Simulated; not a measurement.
# Slab bands of 3 layers of Li on Cu(111), part 2 of 3

Wanted: the bands of 3 layers of Li on Cu(111), and its levels against the vacuum.

Plane-wave DFT, PBE, built-in PAW (the session's first sound run).

So far, work function, upper face (eV): step 2 (relaxing the slab) 4.15.

**3. Bands and layer weights**

Projections on the atoms tell how each level spreads over the atomic layers. In a slab this thin or layered, weight on the outer layers doesn't make a level a surface state.

Input file input.yaml:

```yaml
crystal:
  lattice:
    - [2.5526554801, 0.0, 0.0]
    - [1.27632774, 2.2106644929, 0.0]
    - [0.0, 0.0, 38.8423447177]
  atoms:
    - { symbol: Cu, position: [0.6666666667, 0.6666666667, 0.231391472] }
    - { symbol: Cu, position: [0.0, 0.0, 0.2851062539] }
    - { symbol: Cu, position: [0.3333333333, 0.3333333333, 0.3390235332] }
    - { symbol: Cu, position: [0.6666666667, 0.6666666667, 0.3926823555] }
    - { symbol: Cu, position: [0.0, 0.0, 0.4463411777] }
    - { symbol: Cu, position: [0.3333333333, 0.3333333333, 0.5] }
    - { symbol: Cu, position: [0.6666666667, 0.6666666667, 0.5540470147] }
    - { symbol: Cu, position: [0.0, 0.0, 0.6086179122] }
    - { symbol: Li, position: [0.3333333333, 0.3333333333, 0.6639665825] }
    - { symbol: Li, position: [0.6666666667, 0.6666666667, 0.7294946888] }
    - { symbol: Li, position: [0.0, 0.0, 0.7934082518] }
kpoints:
  mp_grid: { grid: [18, 18, 1] }
  band_path:
    path: [[0, 0, 0], [0.5, 0, 0], [0.66666667, 0.33333333, 0], [0, 0, 0]]
    npoints: 24
hamiltonian:
  xc: pbe
scf:
  occupations: { method: fermi_dirac, width: 0.05 }
  convergence: { dr2_threshold: 1.0e-09 }
efield:
  axis: 3
  dipole_correction: true
  ramp_position: 0.97
  ramp_width: 0.06
output:
  fatbands: true
  dos: { projected: true, e_range: [-8, 5] }
  write_potential: true
  write_density: true
  volumetric_format: npy
  elf: true
```

Launch:

```console
$ dft run input.yaml --threads 8 --pin off --max-ram 12288MiB --backend cpu --events-out ev --progress --plain --runs-dir out
```

Numbers of over 12 decimals in the logs are rounded to 6 here.

Log:

```text
[...]
Crystal: 11 atoms, lattice volume = 219.190 Å³
Basis set: ecut = 420 eV, 4383 PW (Γ)
Bands: 97, of which v1, the nominal top of the filled ones, is band 81 counted from 1 (80 counted from 0)
Symmetry: 6 space group operations
[...]
k-points: 37 of 324 (time reversal used)
[...]
SCF iter   1: F=—  HF=-53614.356575 eV  |F-HF|=—  |Δ(HF+E_count)|=         —  Δρ=7.04e-3  dr2=1.15e1  ethr=1.77e-3  p=0.029 e·Å  D=2.36e-2 V/Å  ΔV_dip=-0.92 eV  dr2_dipole=1.03e1  V_vac-E_F(+/−)=3.60/4.51 eV  ⟨swp⟩=7.1  Hψ=14061  notcnv=0  defer=114
[...]
SCF iter  15: F=-53614.242294 eV  HF=-53614.242294 eV  |F-HF|=1.46e-11  |Δ(HF+E_count)|=   1.83e-9  Δρ=3.17e-7  dr2=3.12e-10  ethr=1.00e-12  p=0.020 e·Å  D=1.65e-2 V/Å  ΔV_dip=-0.64 eV  dr2_dipole=6.56e-14  V_vac-E_F(+/−)=4.14/4.78 eV  ⟨swp⟩=12.3  Hψ=12670  notcnv=0
SCF 1 converged in 15 iterations: F = -53614.242294 eV  dr2 = 3.12e-10
[...]
NSCF: frozen V_eff on 73 k-points
efield: sawtooth ramp at fractional position 0.9700 (kept from the solve that this one continues, or follows in the run), width 0.0600; the density the first Hamiltonian is built on has a dipole p = 0.020 e·Å; the dipole correction subtracts the counter field D = 1.65e-2 V/Å, which shifts the + side's vacuum level by -0.64 eV against the − side's; the planar-averaged density in the ramp window peaks in size at 4.5e-5 e/Å³
[...]
SCF converged after 15 iterations
Free energy (F): -53614.242294 eV
[...]
Internal energy: -53614.210302 eV  (E = F + TS)
E sigma→0 (E₀):  -53614.226298 eV
Entropy (-TS):   -0.031992 eV (-2.908 meV/atom)
Fermi energy:    6.073112 eV
Dipole field:    D = 0.016502 V/Å  (p = 0.019990 e·Å, saw-weighted, corrected)
Work function:   Φ+ = 4.1394 eV   Φ− = 4.7804 eV
[...]
--- Band table (eV; the first three rows and the last of 37) ---
  k-point 0: bands = [... 77 lower, 4.1130, 4.2623, 4.2623, 4.3902, 4.3902, 4.4744, 4.4744, 4.5520, ... 12 higher]
  k-point 1: bands = [... 77 lower, 4.1158, 4.2205, 4.2642, 4.3147, 4.3924, 4.4761, 4.5386, 5.0213, ... 12 higher]
  k-point 2: bands = [... 77 lower, 4.1221, 4.2051, 4.2687, 4.3981, 4.4808, 4.4985, 4.9592, 5.4873, ... 12 higher]
  k-point 36: bands = [... 77 lower, 9.0740, 9.3757, 9.3844, 9.3881, 9.4508, 9.5286, 9.5438, 9.6482, ... 12 higher]
```

Elapsed: 85 s, on 8 threads of Arm Neoverse N1, shared host; peak memory 2 GiB.

Numbers from this step:

- energy at zero smearing: -53614.2263 eV
- work function, upper face: 4.139 eV
- work function, lower face: 4.780 eV
- dipole along the normal: 0.01999 e·Å
- step between the vacuum levels: -0.6410 eV

The density of states has structure finer than the step of the table below, so its rows give means over 0.25 eV, whole bins alone (the curve runs from -8 to 2 eV). Peaks (eV: height): -3.080: 40.2, -2.920: 39.1, -2.690: 34.1, -2.360: 39.8, -2.200: 42.8, -1.810: 35.8, -1.680: 53.9.

The density of states by energy, zero at the Fermi level; means over each step:

| energy (eV) | density of states (states/eV a cell) |
| --- | --- |
| -7.75 | 0.743 |
| -7.50 | 0.952 |
| -7.25 | 1.03 |
| -7.00 | 1.06 |
| -6.75 | 1.19 |
| -6.50 | 1.43 |
| -6.25 | 1.52 |
| -6.00 | 1.67 |
| -5.75 | 2.14 |
| -5.50 | 2.45 |
| -5.25 | 3.48 |
| -5.00 | 5.59 |
| -4.75 | 8.33 |
| -4.50 | 9.62 |
| -4.25 | 15.8 |
| -4.00 | 16.4 |
| -3.75 | 17.1 |
| -3.50 | 20.0 |
| -3.25 | 23.6 |
| -3.00 | 33.4 |
| -2.75 | 31.1 |
| -2.50 | 24.8 |
| -2.25 | 30.5 |
| -2.00 | 29.1 |
| -1.75 | 35.9 |
| -1.50 | 21.5 |
| -1.25 | 4.52 |
| -1.00 | 3.89 |
| -0.75 | 3.95 |
| -0.50 | 3.85 |
| -0.25 | 4.09 |
| 0.00 | 3.76 |
| 0.25 | 3.89 |
| 0.50 | 3.82 |
| 0.75 | 3.59 |
| 1.00 | 3.48 |
| 1.25 | 3.46 |
| 1.50 | 3.23 |
| 1.75 | 3.43 |

Projected DOS per atom over height of the atomic layer and energy from the Fermi level. Layers: Cu Cu Cu Cu Cu Cu Cu Cu Li Li Li from below.

Ten even steps from '0' (0.00 states/eV) to '9' (4.87 states/eV), each cell a mean:
```
00000000000
00000000000
00000000000
00000000000
00000000000
00000000000
00000000000
54433332000
97777786000
75666668000
97776677000
45666668000
34444445000
24444443000
12222221000
01111110000
00000000000
00000000000
00000000000
00000000000
00000000000
00000000000
```
Columns: height of the atomic layer (Å) from 8.99 to 30.8 (not evenly spaced); rows upwards: energy from the Fermi level (eV) from -7.96 to 1.95.

Shares of the projected weight; 11 atomic layers. The electronic bands at the labelled points (eV, zero at the Fermi level):

| point | band 78 | band 79 | band 80 | band 81 | band 82 | band 83 | band 84 | band 85 |
| --- | --- | --- | --- | --- | --- | --- | --- | --- |
| Γ | -1.96 | -1.81 | -1.81 | -1.68 | -1.68 | -1.60 | -1.60 | -1.52 |
| halfway | -1.79 | -1.66 | -1.57 | -1.52 | -1.17 | -0.67 | 0.18 | 0.78 |
| M | 0.27 | 0.44 | 0.72 | 0.98 | 1.13 | 1.24 | 1.35 | 1.48 |
| halfway | 1.11 | 1.29 | 1.48 | 1.69 | 1.89 | 2.07 | 2.31 | 2.60 |
| K | 3.00 | 3.30 | 3.31 | 3.31 | 3.38 | 3.46 | 3.47 | 3.58 |
| halfway | -1.67 | -1.65 | -1.59 | -1.17 | -0.75 | -0.22 | 0.69 | 1.32 |
| Γ | -1.96 | -1.81 | -1.81 | -1.68 | -1.68 | -1.60 | -1.60 | -1.52 |

Of the projections kept (top two layers, bottom two layers, interior), the largest for each band there; the rest of the weight can lie on other orbitals:

| point | band 78 | band 79 | band 80 | band 81 | band 82 | band 83 | band 84 | band 85 |
| --- | --- | --- | --- | --- | --- | --- | --- | --- |
| Γ | interior 0.76 | interior 0.82 | interior 0.82 | interior 0.79 | interior 0.79 | bottom two layers 0.65 | bottom two layers 0.65 | interior 0.39 |
| M | interior 0.87 | interior 0.72 | interior 0.80 | interior 0.73 | interior 0.68 | interior 0.75 | interior 0.80 | bottom two layers 0.68 |
| K | interior 0.80 | interior 0.81 | interior 0.87 | interior 0.99 | top two layers 0.95 | interior 0.60 | bottom two layers 0.52 | interior 0.98 |
| Γ | interior 0.76 | interior 0.82 | interior 0.82 | interior 0.79 | interior 0.79 | bottom two layers 0.65 | bottom two layers 0.65 | interior 0.39 |

Surface states, by row:

| point | level (eV from the Fermi level) | share on the top two layers | share on the bottom two layers |
| --- | --- | --- | --- |
| Γ | -2.949 | 0.03884 | 0.627 |
| Γ | -2.676 | 0 | 0.936 |
| Γ | -2.676 | 0 | 0.936 |
| Γ | -0.8358 | 0.7333 | 0.01734 |
| Γ | -0.5884 | 0.003416 | 0.7178 |
| K | -2.762 | 0 | 0.991 |
| K | -2.712 | 0 | 0.9872 |
| K | -2.123 | 0 | 0.9214 |
| M | -1.329 | 0 | 0.996 |
| M | 1.479 | 9.59e-4 | 0.6814 |

Electrostatic potential energy in the ca plane at fractional y = 0.000, with atoms of Cu and Li within 0.2 Å of it. With pseudopotentials it is smooth inside the atoms' cores, unlike the true potential.

Ten even steps from '0' (-46 eV) to '9' (9 eV), each cell a mean:
```
50005999999999999610048999999999999997436899
73247998899998899842379999999999999998767999
98789987689986789987899998999999899999989999
99999985579975589999999988899998889999999999
98889986679986689998899998899998899999999999
85458998899998899864589999999999999999878999
61016999999999999720159999999999999998546899
40004999999999999500038999999999999997325899
```
Columns run along c (16.0 Å, from fractional 0.43 to 0.84 of the cell; values clipped at the 3rd and 97th percentile), rows up along a (2.6 Å). Atoms in or near the plane, at fractional coordinates: Cu at (0.45, 0.00), Cu at (0.61, 0.00), Li at (0.79, 0.00).

ELF in the ca plane at fractional y = 0.000, with atoms of Cu and Li within 0.2 Å of it. It is the smooth field of the valence electrons, not physical close to the nuclei.

Ten even steps from '0' (0.21 × 1e-1) to '9' (9.74 × 1e-1), each cell a mean:
```
14641122222222221137422443467765445520794013
12221221112211112122212321257752124530120034
11111211111111111111123200036630003663101355
22122111111111111222223200025520002676545666
21112211111111111211123200025520002665223566
11211211112211112112112310146641014641000145
13531222122221221125322332367764345520572024
15851122222222221148622444567776556511996013
```
Columns run along c (16.0 Å, from fractional 0.43 to 0.84 of the cell), rows up along a (2.6 Å). Atoms in or near the plane, at fractional coordinates: Cu at (0.45, 0.00), Cu at (0.61, 0.00), Li at (0.79, 0.00).

Valence density in the ca plane at fractional y = 0.000, with atoms of Cu and Li within 0.2 Å of it. It is the smooth field of the valence electrons, not physical close to the nuclei.

Ten steps, logarithmic in the rise over the least value, from '0' (0 e/Å³) to '9' (55 e/Å³), each cell a mean:
```
27862000000000000268730000000000000000442000
14541001100001100135410000000000000000110000
01110011110011110011100000000000000000000000
00000012210012210000000000000000000000000000
01100012210012210001100000000000000000000000
12321001100001100123210000000000000000000000
26762000000000000157630000000000000000331000
38973000000000000279841000000000000001453000
```
Columns run along c (16.0 Å, from fractional 0.43 to 0.84 of the cell), rows up along a (2.6 Å). Atoms in or near the plane, at fractional coordinates: Cu at (0.45, 0.00), Cu at (0.61, 0.00), Li at (0.79, 0.00).

The work function of the upper face is 4.14 eV.

**4. With spin-orbit coupling**

This step: plane-wave DFT, PBE, fully relativistic PAW with spin-orbit coupling.

Heavy atoms split their bands by spin-orbit coupling, so the bands are run again with fully relativistic files.

input.yaml, the sections that differ from step 3:

```yaml
hamiltonian:
  xc: pbe
  pseudopotentials: { kind: paw_fr }
magnetization:
  noncollinear: true
  spin_orbit: true
scf:
  occupations: { method: fermi_dirac, width: 0.05 }
  convergence: { dr2_threshold: 1.0e-08 }
output:
  fatbands: true
  write_potential: true
  write_density: true
  volumetric_format: npy
kpoints:
  mp_grid: { grid: [18, 18, 1] }
  band_path:
    path: [[0, 0, 0], [0.5, 0, 0], [0.66666667, 0.33333333, 0], [0, 0, 0]]
    npoints: 14
# crystal, efield: as in step 3
```

Log:

```text
[...]
non-collinear run that drives no moment, with spin-orbit: no starting moment large enough to seed its density (crystal.atoms[].spin), no starting occupations that ask for one, no magnetisation constraint and no magnetic field, so the semilocal B_xc is pinned to zero
Crystal: 11 atoms, lattice volume = 219.190 Å³
Basis set: ecut = 420 eV, 4383 PW (Γ)
Bands: 194, of which v1, the nominal top of the filled ones, is band 161 counted from 1 (160 counted from 0)
Symmetry: 6 space group operations + 6 with time reversal
[...]
k-points: 37 of 324 (time reversal used)
Projection manifold: j_resolved (fully-relativistic pseudo-atomic orbitals)
[...]
SCF iter   1: F=—  HF=-53631.820937 eV  |F-HF|=—  |Δ(HF+E_count)|=         —  Δρ=2.48e-1  dr2=1.02e3  dr2_m=0.00e0 (ungated)  ethr=3.10e-3  |M|=0.00e0 ∫|m|=0.00e0 μB  |m|>n=0.0e0 m-floor=0.0e0 τ_xc=0.0e0  β_m=1.00  p=0.000 e·Å  D=1.40e-5 V/Å  ΔV_dip=-0.00 eV  dr2_dipole=8.54e2  V_vac-E_F(+/−)=5.06/5.06 eV  ⟨swp⟩=10.5  Hψ=42477  notcnv=0  defer=446
[...]
spin=Noncollinear: LDOS preconditioning applied to the charge; magnetization (m_x, m_y, m_z) channels mix plain (no charge-response kernel on spin).
SCF iter   2: F=—  HF=-53672.478828 eV  |F-HF|=—  |Δ(HF+E_count)|=    4.07e1  Δρ=3.48e-1  dr2=3.92e2  dr2_m=0.00e0 (ungated)  ethr=3.10e-3  |M|=0.00e0 ∫|m|=0.00e0 μB  |m|>n=0.0e0 m-floor=0.0e0 τ_xc=0.0e0  β_m=0.16  p=0.059 e·Å  D=4.90e-2 V/Å  ΔV_dip=-1.90 eV  dr2_dipole=1.98e2  V_vac-E_F(+/−)=0.99/2.89 eV  ⟨swp⟩=4.0  Hψ=21689  notcnv=0  defer=734
[...]
SCF iter  24: F=-53617.178530 eV  HF=-53617.178530 eV  |F-HF|=2.61e-9  |Δ(HF+E_count)|=   5.12e-9  Δρ=1.28e-6  dr2=5.03e-9  dr2_m=0.00e0 (ungated)  ethr=6.21e-12  |M|=0.00e0 ∫|m|=0.00e0 μB  |m|>n=0.0e0 m-floor=0.0e0 τ_xc=0.0e0  p=0.020 e·Å  D=1.65e-2 V/Å  ΔV_dip=-0.64 eV  dr2_dipole=2.87e-9  V_vac-E_F(+/−)=4.14/4.78 eV  ⟨swp⟩=12.4  Hψ=33024  notcnv=0
SCF 1 converged in 24 iterations: F = -53617.178530 eV  dr2 = 5.03e-9
[...]
SCF converged after 24 iterations
Magnetization: |M| = 0.0000 μB,  M = (+0.0000, +0.0000, +0.0000) μB
Absolute magnetization: 0.0000 μB (∫|m|)
  site 0: m = (+0.0000, +0.0000, +0.0000) μB, |m| = 0.0000 μB  (R = 1.05 Å)
  site 1: m = (+0.0000, +0.0000, +0.0000) μB, |m| = 0.0000 μB  (R = 1.05 Å)
  site 2: m = (+0.0000, +0.0000, +0.0000) μB, |m| = 0.0000 μB  (R = 1.05 Å)
  site 3: m = (+0.0000, +0.0000, +0.0000) μB, |m| = 0.0000 μB  (R = 1.05 Å)
  site 4: m = (+0.0000, +0.0000, +0.0000) μB, |m| = 0.0000 μB  (R = 1.05 Å)
  site 5: m = (+0.0000, +0.0000, +0.0000) μB, |m| = 0.0000 μB  (R = 1.05 Å)
  site 6: m = (+0.0000, +0.0000, +0.0000) μB, |m| = 0.0000 μB  (R = 1.05 Å)
  site 7: m = (+0.0000, +0.0000, +0.0000) μB, |m| = 0.0000 μB  (R = 1.05 Å)
  site 8: m = (+0.0000, +0.0000, +0.0000) μB, |m| = 0.0000 μB  (R = 1.05 Å)
  site 9: m = (+0.0000, +0.0000, +0.0000) μB, |m| = 0.0000 μB  (R = 1.05 Å)
  site 10: m = (+0.0000, +0.0000, +0.0000) μB, |m| = 0.0000 μB  (R = 1.05 Å)
Free energy (F): -53617.178530 eV
[...]
Internal energy: -53617.146438 eV  (E = F + TS)
E sigma→0 (E₀):  -53617.162484 eV
Entropy (-TS):   -0.032091 eV (-2.917 meV/atom)
Fermi energy:    6.074541 eV
Dipole field:    D = 0.016448 V/Å  (p = 0.019924 e·Å, saw-weighted, corrected)
Work function:   Φ+ = 4.1409 eV   Φ− = 4.7798 eV
[...]
--- Band table (eV; the first three rows and the last of 37) ---
  k-point 0: bands = [... 157 lower, 4.2161, 4.3256, 4.3256, 4.3466, 4.3466, 4.4107, 4.4107, 4.4496, ... 29 higher]
  k-point 1: bands = [... 157 lower, 4.2203, 4.2761, 4.2831, 4.2886, 4.3412, 4.4020, 4.4035, 4.4847, ... 29 higher]
  k-point 2: bands = [... 157 lower, 4.2154, 4.2811, 4.2869, 4.3962, 4.4024, 4.4776, 4.4820, 4.5194, ... 29 higher]
  k-point 36: bands = [... 157 lower, 9.3744, 9.3829, 9.3832, 9.3866, 9.3867, 9.4520, 9.4524, 9.5268, ... 29 higher]
```

It took 12 min on 8 threads; peak memory 7.1 GiB; 1.5 h of CPU time.

This step gave:

* energy at zero smearing: -53617.1625 eV
* work function, upper face: 4.141 eV
* dipole along the normal: 0.01992 e·Å
* step between the vacuum levels: -0.6388 eV

Shares of the projected weight; 11 atomic layers. The electronic bands at the labelled points (eV, zero at the Fermi level):

| point | band 159 | band 160 | band 161 | band 162 | band 163 | band 164 | band 165 | band 166 |
| --- | --- | --- | --- | --- | --- | --- | --- | --- |
| Γ | -1.75 | -1.75 | -1.73 | -1.73 | -1.66 | -1.66 | -1.62 | -1.62 |
| halfway | -1.57 | -1.57 | -1.51 | -1.50 | -1.17 | -1.17 | -0.67 | -0.67 |
| M | 0.72 | 0.72 | 0.98 | 0.98 | 1.13 | 1.13 | 1.24 | 1.24 |
| halfway | 1.48 | 1.48 | 1.68 | 1.69 | 1.88 | 1.89 | 2.07 | 2.07 |
| K | 3.31 | 3.31 | 3.31 | 3.31 | 3.38 | 3.38 | 3.45 | 3.45 |
| halfway | -1.58 | -1.56 | -1.16 | -1.16 | -0.75 | -0.75 | -0.22 | -0.22 |
| Γ | -1.75 | -1.75 | -1.73 | -1.73 | -1.66 | -1.66 | -1.62 | -1.62 |

Of the projections kept (top two layers, bottom two layers, interior), the largest for each band there; the rest of the weight can lie on other orbitals:

| point | band 159 | band 160 | band 161 | band 162 | band 163 | band 164 | band 165 | band 166 |
| --- | --- | --- | --- | --- | --- | --- | --- | --- |
| Γ | interior 0.83 | interior 0.83 | interior 0.82 | interior 0.82 | bottom two layers 0.66 | bottom two layers 0.66 | interior 0.81 | interior 0.81 |
| M | interior 0.79 | interior 0.79 | interior 0.73 | interior 0.73 | interior 0.68 | interior 0.68 | interior 0.74 | interior 0.74 |
| K | interior 0.87 | interior 0.88 | interior 0.99 | interior 0.99 | top two layers 0.95 | top two layers 0.95 | interior 0.60 | interior 0.60 |
| Γ | interior 0.83 | interior 0.83 | interior 0.82 | interior 0.82 | bottom two layers 0.66 | bottom two layers 0.66 | interior 0.81 | interior 0.81 |

Surface states, by row:

| point | level (eV from the Fermi level) | share on the top two layers | share on the bottom two layers |
| --- | --- | --- | --- |
| Γ | -2.793 | 0 | 0.9634 |
| Γ | -2.793 | 0 | 0.9634 |
| Γ | -2.583 | 2.10e-5 | 0.9026 |
| Γ | -2.583 | 2.10e-5 | 0.9026 |
| Γ | -1.664 | 0.01727 | 0.6614 |
| Γ | -1.664 | 0.01727 | 0.6614 |
| Γ | -1.541 | 0 | 0.6803 |
| Γ | -1.541 | 0 | 0.6803 |
| Γ | -0.8358 | 0.7333 | 0.0173 |
| Γ | -0.8358 | 0.7333 | 0.0173 |
| Γ | -0.5901 | 0.003392 | 0.7188 |
| Γ | -0.5901 | 0.003392 | 0.7188 |
| K | -2.876 | 0 | 0.9732 |
| K | -2.722 | 0 | 0.9916 |
| K | -2.715 | 0 | 0.9993 |
| K | -2.655 | 0 | 0.9732 |
| K | -2.151 | 0 | 0.9022 |
| K | -2.092 | 0 | 0.9487 |
| M | -1.317 | 0 | 0.9735 |
| M | -1.317 | 0 | 0.9735 |

The work function of the upper face is 4.14 eV.

(Continued in part 3 of 3.)

[Logs are printed without paths, hosts, clocks, repeated set-up lines and the standing remarks that a program may print on its own settings, such as how far it seeks lower states.]

[Hosts, paths, dates, database ids (printed as entryN), source tags and the programs' standing remarks are cut or masked in the printed files.]

[Maps of the electrostatic potential energy from the program leave out the sawtooth potential of an applied field or a dipole correction, so their vacuum need not be flat; planar profiles and work functions include it.]

[The density of states shown here was stored with 400 of the rows of the run's finer table, so its peaks can read low, often by over a quarter, or be missed, and its means over a window can be off by a tenth or more.]
